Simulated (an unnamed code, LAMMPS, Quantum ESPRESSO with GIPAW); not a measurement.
# Hf2Si11O26: from melt to NMR spectrum, part 3 of 3

LAMMPS, the unnamed code and Quantum ESPRESSO with GIPAW; PBE.

So far. Step 3 (Electric field gradients): Valence density in the bc plane at fractional x = 0.313, with atoms of Hf and Si and O within 0.2 Å of it. It is the smooth field of the valence electrons, not physical close to the nuclei.

## 5. Shieldings

Level of this step: DFT, PBE, plane-wave PAW (pslibrary 1.0.0 recipes), scalar-relativistic, GIPAW shieldings (Quantum ESPRESSO with GIPAW).

A weak, long-wave magnetic field induces currents, and the field that they make at each nucleus is its shielding.

File nmr.in:

```
&inputgipaw
  job = 'nmr'
  prefix = 'x'
  tmp_dir = './tmp/'
  restart_mode = 'from_scratch'
  verbosity = 'low'
  q_gipaw = 0.01
  spline_ps = .true.
  conv_threshold = 1.0d-12
  use_nmr_macroscopic_shape = .false.
  pawproj(1) = .true.
  pawproj(2) = .true.
  pawproj(3) = .true.
/
```

The run is started by

```bash
> mpirun -np 4 gipaw.x -in nmr.in > nmr.out
```

Log:

```text
[banner, memory and clock lines left out]
[a note of our patched build left out]

     Parallelizing q-star over 1 images

     IMPORTANT: XC functional enforced from input :
     Exchange-correlation= PBE
                           (   1   4   3   4   0   0   0)
     Any further DFT definition will be discarded
     Please, verify this is what you really want

     Check: negative core charge=   -0.000003
[...]
projs nearly linearly dependent: l=0  n1,n2= 1, 2  s=  0.99147778
[...]
alpha_pv=    122.7444 eV

     spline_ps is .false., expect some extrapolation errors

     q-space interpolation up to    60.00 Rydberg

     GIPAW job: nmr
     NMR macroscopic correction: no
[...]
Computing the magnetic susceptibility     isolve=0    ethr=  0.1000E-11
     Starting from scratch
     k-point #    1 of     1      pool #  1

     End of magnetic susceptibility calculation

     f-sum rule (1st term):
          -216.0581          0.1379          0.1697
             0.1433       -216.1174          0.1059
             0.1701          0.1047       -216.1164

     f-sum rule (2nd term):
            -4.6886          0.0029         -0.0017
             0.0029         -4.7136         -0.0033
            -0.0020         -0.0041         -4.7165

     f-sum rule (should be  -220.8495):
          -220.7466          0.1408          0.1680
             0.1462       -220.8310          0.1026
             0.1681          0.1007       -220.8329

[... susceptibilities left out ...]
     Contributions to the NMR chemical shifts: -------------------------------

     Macroscopic shape contribution in ppm:                    0.00
             0.0000          0.0000          0.0000
             0.0000          0.0000          0.0000
             0.0000          0.0000          0.0000

     Core contribution in ppm:

     Atom  1  Hf  pos: (  0.322214  0.620092  0.376464)  core sigma:        8993.60
     Atom  2  Hf  pos: (  0.350518  0.252299  0.883333)  core sigma:        8993.60
     Atom  3  Si  pos: (  0.763845  0.780592  1.049938)  core sigma:         837.79
     Atom  4  Si  pos: (  0.706079  0.363187  0.762180)  core sigma:         837.79
     Atom  5  Si  pos: (  0.120571  0.599726  1.037895)  core sigma:         837.79
     Atom  6  Si  pos: (  0.536700  0.809697  0.704324)  core sigma:         837.79
     Atom  7  Si  pos: (  0.596500  0.286985  0.398455)  core sigma:         837.79
[...]
Atom 13  Si  pos: (  0.318231  0.038968  0.249257)  core sigma:         837.79
     Atom 14  O   pos: (  0.305164  0.876947  0.318472)  core sigma:         271.07
     Atom 15  O   pos: (  0.172791  0.547230  0.179239)  core sigma:         271.07
     Atom 16  O   pos: (  0.654516  0.781322  0.198608)  core sigma:         271.07
     Atom 17  O   pos: (  0.512630  0.457165  0.317322)  core sigma:         271.07
     Atom 18  O   pos: (  0.806719  0.271567  0.368685)  core sigma:         271.07
[...]
Atom 39  O   pos: (  0.143647  0.505334  0.528757)  core sigma:         271.07

     Bare contribution in ppm:

     Atom  1  Hf  pos: (  0.322214  0.620092  0.376464)  bare sigma:          22.71
[...]
Atom  2  Hf  pos: (  0.350518  0.252299  0.883333)  bare sigma:          17.62
[...]
Atom  3  Si  pos: (  0.763845  0.780592  1.049938)  bare sigma:         -25.93
[...]
Atom  4  Si  pos: (  0.706079  0.363187  0.762180)  bare sigma:         -26.75
[...]
Atom  5  Si  pos: (  0.120571  0.599726  1.037895)  bare sigma:         -25.92
[...]
Atom  6  Si  pos: (  0.536700  0.809697  0.704324)  bare sigma:         -26.21
[...]
Atom  7  Si  pos: (  0.596500  0.286985  0.398455)  bare sigma:         -26.37
[...]
Atom 13  Si  pos: (  0.318231  0.038968  0.249257)  bare sigma:         -25.44
[...]
Atom 15  O   pos: (  0.172791  0.547230  0.179239)  Total sigma:          87.13
[...]
O      15    anisotropy:    205.53    eta:    0.1844
[...]
Atom 16  O   pos: (  0.654516  0.781322  0.198608)  Total sigma:         185.98
[...]
O      16    anisotropy:     41.84    eta:    0.4962
[...]
Atom 17  O   pos: (  0.512630  0.457165  0.317322)  Total sigma:          65.66
[...]
O      17    anisotropy:    219.89    eta:    0.2621
[...]
Atom 18  O   pos: (  0.806719  0.271567  0.368685)  Total sigma:         212.48
[...]
O      18    anisotropy:     85.75    eta:    0.0413
[...]
Atom 19  O   pos: (  0.885595  0.990834  0.324005)  Total sigma:         197.13
[...]
O      19    anisotropy:     62.38    eta:    0.3167
[...]
Atom 20  O   pos: (  0.666243  0.888976  0.556752)  Total sigma:         176.91
[...]
O      20    anisotropy:     72.52    eta:    0.1419
[...]
Atom 21  O   pos: (  0.943652  0.188917  0.068749)  Total sigma:         187.71
[...]
O      21    anisotropy:     43.66    eta:    0.2616
[...]
Atom 22  O   pos: (  0.147715  0.149865  0.319618)  Total sigma:         201.80
[...]
O      22    anisotropy:     46.38    eta:    0.9647
[...]
Atom 23  O   pos: (  0.333843  0.089937  0.042357)  Total sigma:         -12.40
[...]
O      23    anisotropy:    398.57    eta:    0.1760
[...]
Atom 24  O   pos: (  0.908192  0.626354  1.053238)  Total sigma:         195.46
[...]
O      24    anisotropy:     50.27    eta:    0.2297
[...]
Atom 25  O   pos: (  0.494876  0.115126  0.336094)  Total sigma:         206.76
[...]
O      25    anisotropy:     69.58    eta:    0.1252
[...]
Atom 26  O   pos: (  0.621980  0.767830  0.894858)  Total sigma:         213.47
[...]
O      26    anisotropy:     65.55    eta:    0.6247
[...]
Atom 27  O   pos: (  0.570710  0.293229  0.612119)  Total sigma:         175.65
[...]
O      27    anisotropy:     41.19    eta:    0.4273
[...]
Atom 28  O   pos: (  0.437017  0.651590  0.620678)  Total sigma:          78.56
[...]
O      28    anisotropy:     90.98    eta:    0.2420
[...]
Atom 29  O   pos: (  0.834401  0.201599  0.795331)  Total sigma:         197.72
[...]
O      29    anisotropy:     82.35    eta:    0.1426
[...]
Atom 30  O   pos: (  0.827569  0.526594  0.714515)  Total sigma:         197.39
[...]
O      30    anisotropy:     67.60    eta:    0.2467
[...]
Atom 31  O   pos: (  0.570555  0.376077  0.920890)  Total sigma:           6.00
[...]
O      31    anisotropy:    263.82    eta:    0.3170
[...]
Atom 32  O   pos: (  0.053173  0.805390  0.663755)  Total sigma:         184.35
[...]
O      32    anisotropy:     61.01    eta:    0.2136
[...]
Atom 33  O   pos: (  0.386381  0.962709  0.739423)  Total sigma:         166.44
[...]
O      33    anisotropy:     81.72    eta:    0.5665
[...]
Atom 34  O   pos: (  0.882933  0.670601  0.421170)  Total sigma:         179.18
[...]
O      34    anisotropy:     62.16    eta:    0.4720
[...]
Atom 35  O   pos: (  0.206742  0.779305  0.963223)  Total sigma:         186.78
[...]
O      35    anisotropy:     59.92    eta:    0.2726
[...]
Atom 36  O   pos: (  0.186361  0.436410  0.916147)  Total sigma:         -14.73
[...]
O      36    anisotropy:    380.06    eta:    0.0545
[...]
Atom 37  O   pos: (  0.864976  0.957820  1.005878)  Total sigma:         194.66
[...]
O      37    anisotropy:     59.15    eta:    0.2838
[...]
Atom 38  O   pos: (  0.128403  0.061307  0.817082)  Total sigma:         171.71
[...]
O      38    anisotropy:     42.42    eta:    0.5414
[...]
Atom 39  O   pos: (  0.143647  0.505334  0.528757)  Total sigma:          51.39
[...]
O      39    anisotropy:    186.24    eta:    0.4359
[...]
```

This build of gipaw.x prints that it isn't audited and that its numbers are no references by themselves.

The f-sum rule, a check on cutoff and mesh, is missed by at most 0.10 electrons on its diagonal, or 0.003 an atom. Its off-diagonal terms don't vanish on a single k-point.

## 6. Sites, surroundings and shifts

To read the numbers as a spectroscopist would, each atom is sorted by its first and second neighbours.

Reference lines, from the same functional and files: 29Si: δ = (307.6 − σ) / 1.246, zero at TMS, fitted to 11 measured sites in Al2Si2O5(OH)4, Al2SiO5, BaSiO3, Li2Si2O5, LiAlSi2O6, Mg3Si4O10(OH)2, Na2Si2O5, SiO2 and SrLi2SiO4 and others, with a scatter of 1.4 ppm (standard error over the points kept). Those crystals were relaxed in atoms and cell by the unnamed code on the PAW set used for this model (soft_1). The σ that goes into the line is σ_iso plus the shape term of a spherical sample, 7.2 ppm here. The silicon line rests on four-coordinate oxides alone. Of the shifts, some of 29Si (fitted from -108.5 to -68 ppm) lie beyond the fitted range, where the error can exceed the scatter.

The shieldings hold no macroscopic shape term. Neighbours count within bond cut-offs, each next neighbour once, also across a shared edge; Qn counts bridges to any network cation, and angles are those at anions between two network cations; modifiers count anions within a fixed reach (Li 2.6, Na and Ca 3.0, Sr 3.2, Ba 3.4, K 3.45 Å to O), and bonds to H stay out of an anion's mean; (×n) marks like atoms. Qn is a tetrahedron with n bridging anions; a number in brackets is a coordination number. C_Q is for 17O and 177Hf.

```csv
atom,surroundings,further,mean bond (Å),bridge angle (°),σ_iso (ppm),span (ppm),δ_iso (ppm),C_Q (MHz),η_Q
Hf1,Hf[5],next 5 Si,2.040,142,4705,1037,-,-2028.6,0.84
Hf2,Hf[4],next 5 Si (an anion bridges three),2.044,140,5099,804,-,2959.4,0.39
Si3,Q4,next 4 Si,1.641,149,440.8,53.1,-112.8,-,-
Si4,Q4,"next 1 Hf, 3 Si",1.634,135,426.7,49.9,-101.4,-,-
Si5,Q4,"next 2 Hf, 2 Si",1.642,144,433.2,65.2,-106.6,-,-
Si6,Q4,"next 1 Hf, 3 Si",1.645,137,424.3,58.7,-99.5,-,-
Si7,Q4,"next 1 Hf, 3 Si",1.639,138,428.5,59.3,-102.8,-,-
Si8,Q4,"next 1 Hf, 3 Si",1.641,136,430.0,76.9,-104.1,-,-
Si9,Q4,"next 1 Hf, 4 Si (an anion bridges three)",1.620,151,431.2,55.0,-105.0,-,-
Si10,Q4,"next 1 Hf, 4 Si (an anion bridges three)",1.652,134,417.8,49.1,-94.2,-,-
Si11,Q4,next 4 Si,1.632,141,431.1,57.8,-104.9,-,-
Si12,Q4,next 4 Si,1.633,139,426.7,11.2,-101.4,-,-
Si13,Q4,"next 2 Hf, 2 Si",1.648,152,430.4,65.5,-104.3,-,-
O14,bridging Hf-O-Si,-,1.835,173,91.1,-,-,-4.89,0.10
O15,bridging Hf-O-Si,-,1.796,151,87.1,-,-,-3.85,0.03
O16,bridging Si-O-Si,-,1.666,126,186.0,-,-,-6.63,0.49
O17,bridging Hf-O-Si,-,1.802,137,65.7,-,-,-4.13,0.23
O18,bridging Si-O-Si,-,1.644,140,212.5,-,-,-6.65,0.26
O19,bridging Si-O-Si,-,1.605,158,197.1,-,-,-6.15,0.14
O20,bridging Si-O-Si,-,1.645,141,176.9,-,-,-6.59,0.18
O21,bridging Si-O-Si,-,1.633,136,187.7,-,-,-6.00,0.13
O22,bridging Si-O-Si,-,1.655,130,201.8,-,-,-6.33,0.45
O23,bridging Hf-O-Si,-,1.792,159,-12.4,-,-,-4.27,0.29
O24,bridging Si-O-Si,-,1.653,140,195.5,-,-,-6.89,0.18
O25,bridging Si-O-Si,-,1.633,146,206.8,-,-,-6.28,0.22
O26,bridging Si-O-Si,-,1.646,156,213.5,-,-,-7.45,0.08
O27,bridging Si-O-Si,-,1.668,129,175.7,-,-,5.16,0.70
O28,bridging Hf-O-Si,-,1.851,131,78.6,-,-,-3.31,0.25
O29,bridging Si-O-Si,-,1.610,143,197.7,-,-,-5.65,0.27
O30,bridging Si-O-Si,-,1.636,152,197.4,-,-,-7.07,0.13
O31,bridging Hf-O-Si,-,1.804,115,6.0,-,-,-3.43,0.39
O32,bridging Si-O-Si,-,1.664,147,184.4,-,-,-6.92,0.05
O33,bridging Si-O-Si,-,1.675,118,166.4,-,-,4.69,0.91
O34,bridging Si-O-Si,-,1.622,130,179.2,-,-,-5.22,0.35
O35,bridging Si-O-Si,-,1.631,138,186.8,-,-,-5.71,0.15
O36,bridging Hf-O-Si,-,1.799,147,-14.7,-,-,-4.28,0.29
O37,bridging Si-O-Si,-,1.606,173,194.7,-,-,-6.42,0.16
O38,O on 3 (HfSiSi),-,1.904,-,171.7,-,-,4.88,0.78
O39,bridging Hf-O-Si,-,1.815,116,51.4,-,-,4.05,0.84
```

Gathered by surroundings (P_Q = |C_Q| (1 + η²/3)^½):

```
nucleus      surroundings  atoms  scale  mean (ppm)      range (ppm)  mean P_Q (MHz)
   29Si                Q4     11  δ_iso      -103.4  -112.8 to -94.2               -
    17O  bridging Hf-O-Si      8  σ_iso        44.1    -14.7 to 91.1            4.12
    17O   O on 3 (HfSiSi)      1  σ_iso       171.7                -            5.35
    17O  bridging Si-O-Si     17  σ_iso       191.8   166.4 to 213.5            6.34
  177Hf             Hf[5]      1  σ_iso        4705                -         2254.24
  177Hf             Hf[4]      1  σ_iso        5099                -         3032.78
```

Simulated spectrum: 29Si MAS at 10 kHz, 9.4 T (79.6 MHz), lines broadened by 2 ppm; rigid lattice, with dipolar and J couplings left out.

δ (ppm), intensity and a bar:
```
    -85.5       0.00 
    -86.5       0.00 
    -87.5       0.00 
    -88.6       0.00 
    -89.6       0.00 
    -90.6       0.00 
    -91.7       0.01 
    -92.7       0.06 ##
    -93.7       0.22 #######
    -94.2       0.26 ########
    -94.8       0.22 ######
    -95.8       0.06 ##
    -96.8       0.03 #
    -97.9       0.07 ##
    -98.9       0.24 #######
    -99.9       0.37 ###########
   -101.0       0.57 #################
   -101.6       0.65 ###################
   -102.0       0.62 ###################
   -103.0       0.61 ##################
   -104.0       0.91 ###########################
   -104.6       1.00 ##############################
   -105.1       0.90 ###########################
   -106.1       0.50 ###############
   -107.1       0.26 ########
   -108.2       0.08 ##
   -109.2       0.03 #
   -110.2       0.02 #
   -111.3       0.07 ##
   -112.3       0.23 #######
   -112.7       0.26 ########
   -113.3       0.21 ######
   -114.4       0.05 ##
   -115.4       0.01 
   -116.4       0.00 
   -117.5       0.00 
   -118.5       0.00 
   -119.5       0.00 
   -120.6       0.00 
   -121.5       0.00
```

Well-separated maxima, weaker and overlapping ones left out (ppm: height): -94.2: 0.26, -101.6: 0.65, -104.6: 1.00, -112.7: 0.26.

## 7. What the settings change

One setting is changed on the same model to see how far the values hang on it.

Mean and r.m.s. change of σ_iso (ppm) by element against the run above.

```
                   run  Si mean  Si r.m.s.  O mean  O r.m.s.  Hf mean  Hf r.m.s.
GIPAW's own projectors     +0.4        0.4    -2.5       2.6     +5.8        5.8
```

## 8. Summary of results

| Quantity | Value |
| --- | --- |
| non-bridging anions per network cation | 0.00 |
| 29Si in Q4 | 11 atoms, mean δ_iso -103.4 ppm |
| 17O, bridging Hf-O-Si | 8 atoms, mean σ_iso 44.1 ppm, mean P_Q 4.12 MHz |
| 17O, O on 3 (HfSiSi) | 1 atom, mean σ_iso 171.7 ppm, mean P_Q 5.35 MHz |
| 17O, bridging Si-O-Si | 17 atoms, mean σ_iso 191.8 ppm, mean P_Q 6.34 MHz |
| 177Hf, Hf with 5 neighbours | 1 atom, mean σ_iso 4705 ppm, mean P_Q 2254.24 MHz |
| 177Hf, Hf with 4 neighbours | 1 atom, mean σ_iso 5099 ppm, mean P_Q 3032.78 MHz |

The 39 atoms fall into 6 classes of surroundings; 29Si covers δ_iso -112.8 to -94.2 ppm over Q4. The cell grew by 3.0 % in volume. With GIPAW's own projectors the shieldings of Hf move most, by 5.8 ppm r.m.s. The shares of structural units belong to this one small cell, cooled at 100 K/ps, and are not those of a real glass. The swapped cations sit on sites inherited from the quenched model, so the network has not adjusted to them beyond a local relaxation. In tests on four oxide crystals this set-up gave field gradients 4 to 9 % above those of a second PAW code at oxygen, and 6 % below at Al in corundum. Spin-orbit coupling is missing, which matters for the heavy atoms and their light neighbours. Semilocal functionals place the empty d states of Hf too low, which deshields neighbouring O and F too much. The response used a single k-point, (¼, ¼, ¼). In tests on three oxide cells of about 25 atoms that left errors of 1 to 3.5 ppm on Si and Al, under 1 ppm on B, Li and H and 5 to 12 ppm on O (r.m.s., against a shifted 2×2×2 mesh); other nuclei were not tested. Spans missed by up to 10 ppm on Si and Al and by tens of ppm on O, so none are given for anions.

[Banner, clock, file and message-heading lines were taken out of the pw.x and gipaw.x logs.]

[Logs are printed without paths, hosts, clocks, repeated set-up lines and the standing remarks that a program may print on its own settings, such as how far it seeks lower states.]

[Hosts, paths, dates, database ids (printed as entryN), source tags and the programs' standing remarks are cut or masked in the printed files.]

[Where a shifted k mesh is named, it is that of the shielding runs; field gradients and relaxations by the unnamed code can have run on the unshifted mesh.]

[This study's Quantum ESPRESSO runs used a patched development version (8.0dev).]
